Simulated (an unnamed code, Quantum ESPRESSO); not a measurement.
# Gate doping of Mo2COS MXene, 1 layer, part 2 of 8

How rigid are the bands of Mo2COS MXene, 1 layer under field-effect doping?

Quantum ESPRESSO 7.5; plane-wave DFT, PBEsol, GBRV ultrasoft pseudopotentials; geometry by the unnamed code with PAW datasets.

So far: The structure; Geometry from the unnamed code.

## 3. SCF with pw.x: neutral sheet, no gate

The neutral sheet is the reference for densities and bands.

Level of this step: plane-wave DFT, PBEsol, GBRV ultrasoft pseudopotentials (Quantum ESPRESSO 7.5).

File g0.in:

```
&control
  prefix = 'g0'
  outdir = './out'
  pseudo_dir = './pseudo'
  calculation = 'scf'
  tprnfor = .true.
  tefield = .true.
  dipfield = .true.
/
&system
  ibrav = 0
  nat = 5
  ntyp = 4
  ecutwfc = 40
  ecutrho = 200
  occupations = 'smearing'
  smearing = 'fd'
  degauss = 0.004
  edir = 3
  emaxpos = 0.201617
  eopreg = 0.01
  eamp = 0.0
  nbnd = 28
/
&electrons
  conv_thr = 1e-07
  mixing_beta = 0.4
  electron_maxstep = 120
  mixing_mode = 'local-TF'
/
ATOMIC_SPECIES
  S   32.0600  s_pbesol_v1.4.uspp.F.UPF
  Mo  95.9500  mo_pbesol_v1.uspp.F.UPF
  C   12.0110  c_pbesol_v1.2.uspp.F.UPF
  O   15.9990  o_pbesol_v1.2.uspp.F.UPF
CELL_PARAMETERS angstrom
  3.16399750525265 0.00000000000000 -0.00000000000000
  -1.58199875262633 2.74010221705939 -0.00000000000000
  -0.00000000000000 -0.00000000000000 27.15135794280000
ATOMIC_POSITIONS crystal
  S   0.333333333333 0.666666666667 0.409596822857
  Mo  0.666666666667 0.333333333333 0.470709753164
  C   0.000000000000 0.000000000000 0.511392225124
  Mo  0.333333333333 0.666666666667 0.551645121697
  O   0.666666666667 0.333333333333 0.591589060558
K_POINTS automatic
  12 12 1 0 0 0
```

Launch:

```
OMP_NUM_THREADS=1 mpirun -n 4 pw.x -nk 4 -in g0.in > g0.out
```

What it wrote:

```text
Program PWSCF v.7.5 starts
[citation notice left out]

     Parallel version (MPI & OpenMP), running on       4 processor cores
     Number of MPI processes:                 4
     Threads/MPI process:                     1

     MPI processes distributed on     1 nodes
[...]
Current dimensions of program PWSCF are:
     Max number of different atomic species (ntypx) = 10
     Max number of k-points (npk) =  40000
     Max angular momentum in pseudopotentials (lmaxx) =  4
     Presently no symmetry can be used with electric field

     K-points division:     npool     =       4
     Subspace diagonalization in iterative solution of the eigenvalue problem:
     a serial algorithm will be used

     G-vector sticks info
     --------------------
     sticks:   dense  smooth     PW     G-vecs:    dense   smooth      PW
     Sum         499     385    127                76125    53943   10591

     Using Slab Decomposition

     bravais-lattice index     =            0
     lattice parameter (alat)  =       5.9791  a.u.
     unit-cell volume          =    1588.5140 (a.u.)^3
     number of atoms/cell      =            5
     number of atomic types    =            4
     number of electrons       =        44.00
     number of Kohn-Sham states=           28
     kinetic-energy cutoff     =      40.0000  Ry
     charge density cutoff     =     200.0000  Ry
     scf convergence threshold =      1.0E-07
     mixing beta               =       0.4000
     number of iterations used =            8  local-TF  mixing
     Exchange-correlation= SLA  PW   PSX  PSC
                           (   1   4  10   8   0   0   0)

     celldm(1)=   5.979089  celldm(2)=   0.000000  celldm(3)=   0.000000
     celldm(4)=   0.000000  celldm(5)=   0.000000  celldm(6)=   0.000000

     crystal axes: (cart. coord. in units of alat)
               a(1) = (   1.000000   0.000000  -0.000000 )
               a(2) = (  -0.500000   0.866025  -0.000000 )
               a(3) = (  -0.000000  -0.000000   8.581346 )

     reciprocal axes: (cart. coord. in units 2 pi/alat)
               b(1) = (  1.000000  0.577350  0.000000 )
               b(2) = (  0.000000  1.154701  0.000000 )
               b(3) = (  0.000000  0.000000  0.116532 )

     PseudoPot. # 1 for S  read from file:
     ./pseudo/s_pbesol_v1.4.uspp.F.UPF
     Pseudo is Ultrasoft + core correction, Zval =  6.0
     Generated by new atomic code, or converted to UPF format
     Using radial grid of  907 points,  6 beta functions with:
                l(1) =   0
                l(2) =   0
                l(3) =   1
                l(4) =   1
                l(5) =   2
                l(6) =   2
     Q(r) pseudized with  8 coefficients,  rinner =    1.300   1.300   1.300
                                                       1.300   1.300

     PseudoPot. # 2 for Mo read from file:
     ./pseudo/mo_pbesol_v1.uspp.F.UPF
     Pseudo is Ultrasoft + core correction, Zval = 14.0
     Generated by new atomic code, or converted to UPF format
     Using radial grid of  889 points,  6 beta functions with:
                l(1) =   0
                l(2) =   0
                l(3) =   1
                l(4) =   1
                l(5) =   2
                l(6) =   2
     Q(r) pseudized with  6 coefficients,  rinner =    1.000   1.000   1.000
                                                       1.000   1.000

     PseudoPot. # 3 for C  read from file:
     ./pseudo/c_pbesol_v1.2.uspp.F.UPF
     Pseudo is Ultrasoft + core correction, Zval =  4.0
     Generated by new atomic code, or converted to UPF format
     Using radial grid of  721 points,  4 beta functions with:
                l(1) =   0
                l(2) =   0
                l(3) =   1
                l(4) =   1
     Q(r) pseudized with  8 coefficients,  rinner =    1.100   1.100   1.100

     PseudoPot. # 4 for O  read from file:
     ./pseudo/o_pbesol_v1.2.uspp.F.UPF
     Pseudo is Ultrasoft + core correction, Zval =  6.0
     Generated by new atomic code, or converted to UPF format
     Using radial grid of  737 points,  5 beta functions with:
                l(1) =   0
                l(2) =   0
                l(3) =   1
                l(4) =   1
                l(5) =   2
     Q(r) pseudized with  8 coefficients,  rinner =    0.900   0.900   0.900
                                                       0.900   0.900

     atomic species   valence    mass     pseudopotential
     S                 6.00    32.06000     S ( 1.00)
     Mo               14.00    95.95000     Mo( 1.00)
     C                 4.00    12.01100     C ( 1.00)
     O                 6.00    15.99900     O ( 1.00)

     No symmetry found

   Cartesian axes

     site n.     atom                  positions (alat units)
         1        S      tau(   1) = (  -0.0000000   0.5773503   3.5148921  )
         2        Mo     tau(   2) = (   0.5000000   0.2886751   4.0393233  )
         3        C      tau(   3) = (   0.0000000   0.0000000   4.3884337  )
         4        Mo     tau(   4) = (  -0.0000000   0.5773503   4.7338578  )
         5        O      tau(   5) = (   0.5000000   0.2886751   5.0766305  )

     number of k points=    74  Fermi-Dirac smearing, width (Ry)=  0.0040
                       cart. coord. in units 2pi/alat
        k(    1) = (   0.0000000   0.0000000   0.0000000), wk =   0.0138889
        k(    2) = (   0.0000000   0.0962250   0.0000000), wk =   0.0277778
        k(    3) = (   0.0000000   0.1924501   0.0000000), wk =   0.0277778
        k(    4) = (   0.0000000   0.2886751   0.0000000), wk =   0.0277778
        k(    5) = (   0.0000000   0.3849002   0.0000000), wk =   0.0277778
        k(    6) = (   0.0000000   0.4811252   0.0000000), wk =   0.0277778
        k(    7) = (   0.0000000  -0.5773503   0.0000000), wk =   0.0138889
        k(    8) = (   0.0833333   0.0481125   0.0000000), wk =   0.0277778
        k(    9) = (   0.0833333   0.1443376   0.0000000), wk =   0.0277778
        k(   10) = (   0.0833333   0.2405626   0.0000000), wk =   0.0277778
[...]
k(   74) = (  -0.5000000  -0.8660254   0.0000000), wk =   0.0138889

     Dense  grid:    76125 G-vectors     FFT dimensions: (  27,  27, 240)

     Smooth grid:    53943 G-vectors     FFT dimensions: (  25,  25, 216)

     Initial potential from superposition of free atoms

     starting charge      43.9980, renormalised to      44.0000

[...]
iteration # 13     ecut=    40.00 Ry     beta= 0.40
[...]
negative rho (up, down):  4.760E-03 0.000E+00

[...]
Dipole               -0.1656 Ry au,         -0.4209 Debye
[...]
total energy              =    -346.49676099 Ry
     estimated scf accuracy    <       0.00155007 Ry

     iteration # 14     ecut=    40.00 Ry     beta= 0.40
[...]
negative rho (up, down):  6.651E-03 0.000E+00

[...]
Dipole               -0.1538 Ry au,         -0.3910 Debye
[...]
total energy              =    -346.49685275 Ry
     estimated scf accuracy    <       0.00039556 Ry

[...]
iteration # 19     ecut=    40.00 Ry     beta= 0.40
[...]
negative rho (up, down):  6.100E-03 0.000E+00

[...]
Dipole               -0.0871 Ry au,         -0.2214 Debye
[...]
total energy              =    -346.49673619 Ry
     estimated scf accuracy    <       0.00002087 Ry

     iteration # 20     ecut=    40.00 Ry     beta= 0.40
[...]
negative rho (up, down):  5.686E-03 0.000E+00

[...]
Dipole               -0.0861 Ry au,         -0.2188 Debye
[...]
total energy              =    -346.49673418 Ry
     estimated scf accuracy    <       0.00004169 Ry

     iteration # 21     ecut=    40.00 Ry     beta= 0.40
[...]
negative rho (up, down):  5.658E-03 0.000E+00

[...]
Dipole               -0.0857 Ry au,         -0.2179 Debye
[...]
total energy              =    -346.49673030 Ry
     estimated scf accuracy    <       0.00001669 Ry

     iteration # 22     ecut=    40.00 Ry     beta= 0.40
[...]
negative rho (up, down):  5.663E-03 0.000E+00

[...]
Dipole               -0.0849 Ry au,         -0.2157 Debye
[...]
total energy              =    -346.49673192 Ry
     estimated scf accuracy    <       0.00000174 Ry

     iteration # 23     ecut=    40.00 Ry     beta= 0.40
[...]
negative rho (up, down):  5.675E-03 0.000E+00

[...]
Dipole               -0.0858 Ry au,         -0.2180 Debye
[...]
total energy              =    -346.49673190 Ry
     estimated scf accuracy    <       0.00000088 Ry

     iteration # 24     ecut=    40.00 Ry     beta= 0.40
[...]
negative rho (up, down):  5.716E-03 0.000E+00

[...]
Dipole               -0.0852 Ry au,         -0.2164 Debye
[...]
total energy              =    -346.49673200 Ry
     estimated scf accuracy    <       0.00000018 Ry

     iteration # 25     ecut=    40.00 Ry     beta= 0.40
[...]
negative rho (up, down):  5.719E-03 0.000E+00

[...]
Dipole               -0.0852 Ry au,         -0.2166 Debye
[...]
total energy              =    -346.49673199 Ry
     estimated scf accuracy    <       0.00000011 Ry

     iteration # 26     ecut=    40.00 Ry     beta= 0.40
[...]
negative rho (up, down):  5.756E-03 0.000E+00

[...]
Dipole               -0.0846 Ry au,         -0.2150 Debye
[...]
End of self-consistent calculation

          k = 0.0000 0.0000 0.0000 (  6703 PWs)   bands (ev):

   -62.8011 -62.3601 -37.1408 -36.6913 -36.6913 -36.4283 -36.3034 -36.3034
   -19.1003 -14.8375 -12.6602  -8.0041  -6.9972  -6.9972  -4.6898  -4.5122
    -4.5122  -2.9776  -2.7939  -2.7939  -1.2496  -1.2421  -1.2421  -0.0980
    -0.0980   1.1440   1.6541   1.6541

          k = 0.0000 0.0962 0.0000 (  6697 PWs)   bands (ev):

   -62.7979 -62.3577 -37.1322 -36.7299 -36.6994 -36.4240 -36.3267 -36.3085
   -19.0672 -14.7366 -12.6739  -7.8823  -7.0032  -6.9141  -4.9017  -4.5260
    -4.5184  -3.1599  -2.9259  -2.7695  -1.8232  -1.1206  -0.7936  -0.0000
     0.0301   1.3359   1.4888   1.6561

          k = 0.0000 0.1925 0.0000 (  6753 PWs)   bands (ev):

   -62.7889 -62.3511 -37.1099 -36.8267 -36.7213 -36.4304 -36.3781 -36.3224
   -18.9844 -14.4504 -12.7016  -7.5546  -6.9506  -6.7014  -5.5210  -4.6208
    -4.3588  -3.8681  -3.0074  -2.6863  -2.3610  -1.0525  -0.4812   0.1352
     0.4922   1.1560   1.6175   2.0427

          k = 0.0000 0.2887 0.0000 (  6762 PWs)   bands (ev):

   -62.7767 -62.3421 -37.0851 -36.9465 -36.7511 -36.4913 -36.3998 -36.3415
   -18.8892 -14.0359 -12.7001  -7.2697  -6.7239  -6.4766  -5.9410  -4.9875
    -4.7447  -4.1156  -2.9679  -2.8668  -2.6525  -0.9924  -0.2652   0.3581
     1.0067   1.0833   1.5678   2.8584

          k = 0.0000 0.3849 0.0000 (  6760 PWs)   bands (ev):

   -62.7644 -62.3330 -37.0969 -37.0305 -36.7805 -36.5578 -36.4113 -36.3606
   -18.8151 -13.6203 -12.5940  -7.4911  -6.3864  -6.3849  -5.9180  -5.4759
    -4.7177  -4.5370  -3.2505  -2.7260  -2.6652  -0.7435  -0.1013   0.6561
     1.0062   1.0784   1.8456   3.5594

          k = 0.0000 0.4811 0.0000 (  6760 PWs)   bands (ev):

   -62.7554 -62.3264 -37.1645 -37.0384 -36.8018 -36.5953 -36.4232 -36.3746
   -18.7739 -13.3730 -12.3501  -7.9639  -6.4156  -6.3649  -5.6873  -5.4213
    -4.9350  -4.5901  -3.3703  -2.7136  -2.4906  -0.4055  -0.0619   0.7927
     0.8179   1.2119   2.1339   3.8457

[...]
the Fermi energy is    -0.4501 ev

!    total energy              =    -346.49673197 Ry
     estimated scf accuracy    <       0.00000002 Ry
     smearing contrib. (-TS)   =      -0.00179721 Ry
     internal energy E=F+TS    =    -346.49493476 Ry

     The total energy is F=E-TS. E is the sum of the following terms:
     one-electron contribution =   -4275.42230540 Ry
     hartree contribution      =    2136.70856083 Ry
     xc contribution           =     -57.50778400 Ry
     ewald contribution        =    1849.72653722 Ry
     electric field correction =       0.00005659 Ry

     convergence has been achieved in  26 iterations

     negative rho (up, down):  5.756E-03 0.000E+00

     Forces acting on atoms (cartesian axes, Ry/au):

     atom    1 type  1   force =    -0.00000001    0.00000001    0.01393038
     atom    2 type  2   force =     0.00000000   -0.00000004    0.00610204
     atom    3 type  3   force =    -0.00000004    0.00000007   -0.00045407
     atom    4 type  2   force =     0.00000013    0.00000006   -0.00512184
     atom    5 type  4   force =    -0.00000009   -0.00000010   -0.01445650

     Total force =     0.021604     Total SCF correction =     0.000507

[...]
=------------------------------------------------------------------------------=
   JOB DONE.
=------------------------------------------------------------------------------=
[key lines of the parts left out:]
Dipole field         -0.0007 Ry au,
```

Read from the output:

* free energy: -4714.3282 eV
* energy at zero smearing: -4714.3160 eV
* Fermi energy: -0.4501 eV
* dipole along the normal: -0.04476 e·Å
* valence top, on the run's zero: -0.2506 eV
* conduction bottom, on the run's zero: -1.242 eV

By band count these two levels touch or overlap: there is no gap, and they are no band edges.

The run needed 26 iterations to bring the estimated error under 1e-07 Ry.

## 4. Density by pp.x

plot_num = 0 writes the valence density.

File g0.rho.in:

```
&inputpp
  prefix = 'g0'
  outdir = './out'
  filplot = 'g0.rho.dat'
  plot_num = 0
/
```

Launch:

```
OMP_NUM_THREADS=1 mpirun -n 4 pp.x -in g0.rho.in > g0.rho.out
```

What it wrote:

```text
[banner, memory and clock lines left out]
Program POST-PROC v.7.5 starts

          URL

     ./out/g0.save/

     IMPORTANT: XC functional enforced from input :
     Exchange-correlation= PBESOL
                           (   1   4  10   8   0   0   0)
     Any further DFT definition will be discarded
     Please, verify this is what you really want

     negative rho (up, down):  5.756E-03 0.000E+00

     Adding external electric field

     Computed dipole along edir(3) :
        Dipole               -0.0846 Ry au,         -0.2150 Debye
        Dipole field         -0.0007 Ry au,

        Potential amp.        0.0680 Ry
        Total length         50.7955 bohr

     Calling punch_plot, plot_num =   0
     Writing data to file  g0.rho.dat
     Message from routine chdens:
     namelist plot not found or invalid, exiting
```

This step gave:

```
electrons by integration : 44.00 e
```

Mean over planes. Valence density, planar mean against z:

| z (Å) | valence density, planar mean (e/Å³) |
| --- | --- |
| 7 | 4.2e-6 |
| 8 | 1.5e-4 |
| 9 | 0.00339 |
| 10 | 0.0838 |
| 11 | 0.426 |
| 12 | 0.490 |
| 13 | 1.25 |
| 14 | 0.643 |
| 15 | 1.24 |
| 16 | 0.873 |
| 17 | 0.0633 |
| 18 | 0.00149 |
| 19 | 5.4e-5 |

Valence density in the ca plane at fractional y = 0.333, with atoms of Mo and O within 0.2 Å of it. It is the smooth field of the valence electrons, not physical close to the nuclei.

Ten steps, logarithmic in the rise over the least value, from '0' (0.0 e/Å³) to '9' (6.5 e/Å³), each cell a mean:
```
00000000000000000123344677544334565310000000
00000000000000000112346999743335798521000000
00000000000000000012247979853235899631000000
00000000000000000112346899743335788520000000
00000000000000000123344676544434554310000000
00000000000000001234443344444554332100000000
00000000000000001234443333445555321000000000
00000000000000001234443344444454332100000000
```
Columns run along c (16.0 Å, from fractional 0.15 to 0.73 of the cell), rows up along a (3.2 Å). Atoms in or near the plane, at fractional coordinates: Mo at (0.47, 0.67), O at (0.59, 0.67).

## 5. Electrostatic potential

The neutral sheet's potential is written as the reference.

File g0.pot.in:

```
&inputpp
  prefix = 'g0'
  outdir = './out'
  filplot = 'g0.pot.dat'
  plot_num = 11
/
```

Launch:

```
OMP_NUM_THREADS=1 mpirun -n 4 pp.x -in g0.pot.in > g0.pot.out
```

[end of part 2 of 8]

[Logs are printed without paths, hosts, clocks, repeated set-up lines and the standing remarks that a program may print on its own settings, such as how far it seeks lower states.]

[Hosts, paths, dates, database ids (printed as entryN), source tags and the programs' standing remarks are cut or masked in the printed files.]

[Maps of the electrostatic potential energy from the unnamed code leave out the sawtooth potential of an applied field or a dipole correction, so their vacuum need not be flat; planar profiles and work functions include it.]
